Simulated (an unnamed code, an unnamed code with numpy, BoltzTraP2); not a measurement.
# Strain and the band edges of CsKF2 (invented, alpha-NaFeO2 type), part 2 of 2

Aim: how do the band edges of CsKF2 (invented, alpha-NaFeO2 type) move and split under small strains? The cell was relaxed beforehand at this level; its volume lies 3.4 % over that of the starting entry.

unnamed code; DFT PBE, scalar-relativistic, plane waves, PAW.

So far. Step 5 (Strained cell: uniform, -0.5 %): The pressure is 0.37 GPa.

**8. Strained cell: along z, +0.5 % (continued)**

From the run's Fermi level; bands 1 to 16 are filled. Levels at the listed points:

| k1 | k2 | k3 | band 14 (eV) | band 15 (eV) | band 16 (eV) | band 17 (eV) | band 18 (eV) | band 19 (eV) |
| --- | --- | --- | --- | --- | --- | --- | --- | --- |
| 0 | 0 | 0 | -2.901 | -2.901 | -2.845 | 2.802 | 4.316 | 6.061 |
| 0 | 0.5 | 0.5 | -2.87 | -2.853 | -2.802 | 3.477 | 5.319 | 5.605 |
| 0.5 | 0 | 0.5 | -2.87 | -2.853 | -2.802 | 3.477 | 5.319 | 5.605 |
| 0.5 | 0.5 | 0 | -2.87 | -2.853 | -2.802 | 3.477 | 5.319 | 5.605 |
| 0 | 0.5 | 0.5 | -2.87 | -2.853 | -2.802 | 3.477 | 5.319 | 5.605 |
| 0.5 | 0 | 0.5 | -2.87 | -2.853 | -2.802 | 3.477 | 5.319 | 5.605 |
| 0.5 | 0.5 | 0 | -2.87 | -2.853 | -2.802 | 3.477 | 5.319 | 5.605 |

**9. Strained cell: along z, -0.5 %**

The opposite sign, so that central differences cancel the even orders.

The cell differs from the one that the last finished run ended in (a 7.140 → 7.077 Å, b 7.140 → 7.077 Å, c 7.140 → 7.077 Å, α 33.1 → 33.4°, β 33.1 → 33.4°, γ 33.1 → 33.4°).

Contents of input.yaml:

```yaml
crystal:
  lattice:
    - [2.0350709068, 1.1749487358, 6.6752298793]
    - [-2.0350709068, 1.1749487358, 6.6752298793]
    - [0.0, -2.3498974717, 6.6752298793]
  atoms:
    - { symbol: K, position: [1.0, 0.0, 0.0] }
    - { symbol: Cs, position: [0.5, 0.5, 0.5] }
    - { symbol: F, position: [0.2590858257, 0.2590858257, 0.2590858257] }
    - { symbol: F, position: [0.7409141743, 0.7409141743, 0.7409141743] }
kpoints:
  mp_grid: { grid: [6, 6, 6] }
hamiltonian:
  xc: pbe
scf:
  occupations: { method: gaussian, width: 0.01 }
  n_extra_bands: 7
output:
  forces: true
  stress: true
  eigenvalues: true
  eigenstates:
    kpoints:
      - [0.0, 0.0, 0.0]
      - [0.0, 0.5, 0.5]
      - [0.5, 0.0, 0.5]
      - [0.5, 0.5, 0.0]
      - [0.0, 0.5, 0.5]
      - [0.5, 0.0, 0.5]
      - [0.5, 0.5, 0.0]
  write_potential: true
  volumetric_format: npy
relax:
  adjacent_minimum: "off"
  f_tol: 0.002
  max_steps: 30
```

The run is started by

```
$ dft run input.yaml --threads 2 --pin off --max-ram 5120MiB --backend cpu --events-out ev --progress --plain --runs-dir out
```

Numbers of over 12 decimals in the logs are rounded to 6 here.

The program printed:

```text
[...]
Crystal: 4 atoms, lattice volume = 95.767 Å³
Basis set: ecut = 420 eV, 1889 PW (Γ), FFT grids on a1−a2, a2, −a2+a3, exchange–correlation on 60×96×60 points (8 copies of the dense FFT grid, shifted against one another)
Bands: 23, of which v1, the nominal top of the filled ones, is band 16 counted from 1 (15 counted from 0)
Symmetry: 12 space group operations
[...]
--- Relaxed structure (3 steps of the walk, 2 accepted, 0 SCFs on fresh bases) ---
  F+E_penalty+E_count = -8830.33841591 eV   max|allowed force component| = 1.048e-6 eV/Å
  atoms:
    - { symbol: K, position: [1.0, 5.551115123125783e-17, -5.551115123125783e-17] }
    - { symbol: Cs, position: [0.500000, 0.500000, 0.500000] }
    - { symbol: F, position: [0.259174, 0.259174, 0.259174] }
    - { symbol: F, position: [0.740826, 0.740826, 0.740826] }
[key lines of the parts left out:]
SCF converged after 5 iterations
Free energy (F): -8830.338416 eV
Fermi energy:    4.840434 eV
P = ⅓ Tr σ = 0.1218 GPa (1.218 kbar)
```

Wall time 5.4 s (2 threads of Intel Xeon Platinum 8488C (Sapphire Rapids), shared host); peak memory 0.47 GiB.

From the run's Fermi level; bands 1 to 16 are filled. Levels at the listed points:

| k1 | k2 | k3 | band 14 (eV) | band 15 (eV) | band 16 (eV) | band 17 (eV) | band 18 (eV) | band 19 (eV) |
| --- | --- | --- | --- | --- | --- | --- | --- | --- |
| 0 | 0 | 0 | -2.931 | -2.931 | -2.869 | 2.821 | 4.341 | 6.05 |
| 0 | 0.5 | 0.5 | -2.896 | -2.875 | -2.821 | 3.466 | 5.314 | 5.627 |
| 0.5 | 0 | 0.5 | -2.896 | -2.875 | -2.821 | 3.466 | 5.314 | 5.627 |
| 0.5 | 0.5 | 0 | -2.896 | -2.875 | -2.821 | 3.466 | 5.314 | 5.627 |
| 0 | 0.5 | 0.5 | -2.896 | -2.875 | -2.821 | 3.466 | 5.314 | 5.627 |
| 0.5 | 0 | 0.5 | -2.896 | -2.875 | -2.821 | 3.466 | 5.314 | 5.627 |
| 0.5 | 0.5 | 0 | -2.896 | -2.875 | -2.821 | 3.466 | 5.314 | 5.627 |

**10. Deformation potentials**

Levels of different cells share no zero. Differences between bands need none; single edges are taken against a deep semicore band.

This step: DFT PBE, scalar-relativistic, plane waves, PAW (unnamed code with numpy post-processing).

This step gave:

* modulus for uniform scaling (Voigt): 23.8 GPa
* conduction volume potential: -0.715 eV, from the deepest semicore band
* valence volume potential: 3.32 eV, from the deepest semicore band
* longitudinal constants: 39, 39, 38.8 GPa, along x, y and z of the run's Cartesian frame, ions relaxed
* bulk modulus: 23.8 GPa
* volume deformation potential of the gap: -4.035 eV, dE_gap/dlnV
* pressure coefficient of the gap: 169.5 meV/GPa

Central differences at +-0.005; hydro per unit volume strain; mean over a degenerate set; potential at the nuclei: smooth potential under a Gaussian of 0.2 Å, mean over atoms; neither reference gives absolute potentials; axial rows are left out, since a level close to the edge can cross it under strain. Deformation, by row:

| strain | band | point | kx (Å⁻¹) | ky (Å⁻¹) | kz (Å⁻¹) | dE/d(strain), from the electrostatic potential at the nuclei (eV) | the same from the deepest semicore band (eV) | lowest branch less the mean (eV) | highest branch less the mean (eV) |
| --- | --- | --- | --- | --- | --- | --- | --- | --- | --- |
| hydro | conduction | Γ | 0 | 0 | 0 | - | -0.715 | - | - |
| hydro | conduction | F | 0.772 | 0.446 | -0.312 | - | 3.609 | - | - |
| hydro | valence | F | 0.772 | 0.446 | -0.312 | - | 3.32 | - | - |

One per cent more volume, by uniform scaling, moves the gap of 5.62 eV by -40 meV.

**11. Outcome**

```
modulus for uniform scaling (Voigt)     : 23.8 GPa
conduction volume potential             : -0.715 eV, from the deepest semicore band
valence volume potential                : 3.32 eV, from the deepest semicore band
longitudinal constants                  : 39, 39, 38.8 GPa, along x, y and z of the run's Cartesian frame, ions relaxed
bulk modulus                            : 23.8 GPa
volume deformation potential of the gap : -4.035 eV, dE_gap/dlnV
pressure coefficient of the gap         : 169.5 meV/GPa
```

The gap changes by -4.04 eV per unit of uniform volume strain, and by 170 meV per GPa of hydrostatic pressure. Uniform shrinking of the cell opens the gap. Differences between bands need no reference. Shifts of a single edge depend on the reference, and the one used here is not absolute. Spin–orbit coupling is left out, which can shift and split bands of the heavier elements. The structure was built on a prototype and is not known to exist; its stability against other structures was not tested. Heavy hole masses rest on level differences of a few meV, which the changing plane-wave count disturbs at this cutoff; they can be off by a quarter.

[Launcher and loader lines and one remark on files are left out of these logs.]

[Logs are printed without paths, hosts, clocks, repeated set-up lines and the standing remarks that a program may print on its own settings, such as how far it seeks lower states.]

[Hosts, paths, dates, database ids (printed as entryN), source tags and the programs' standing remarks are cut or masked in the printed files.]
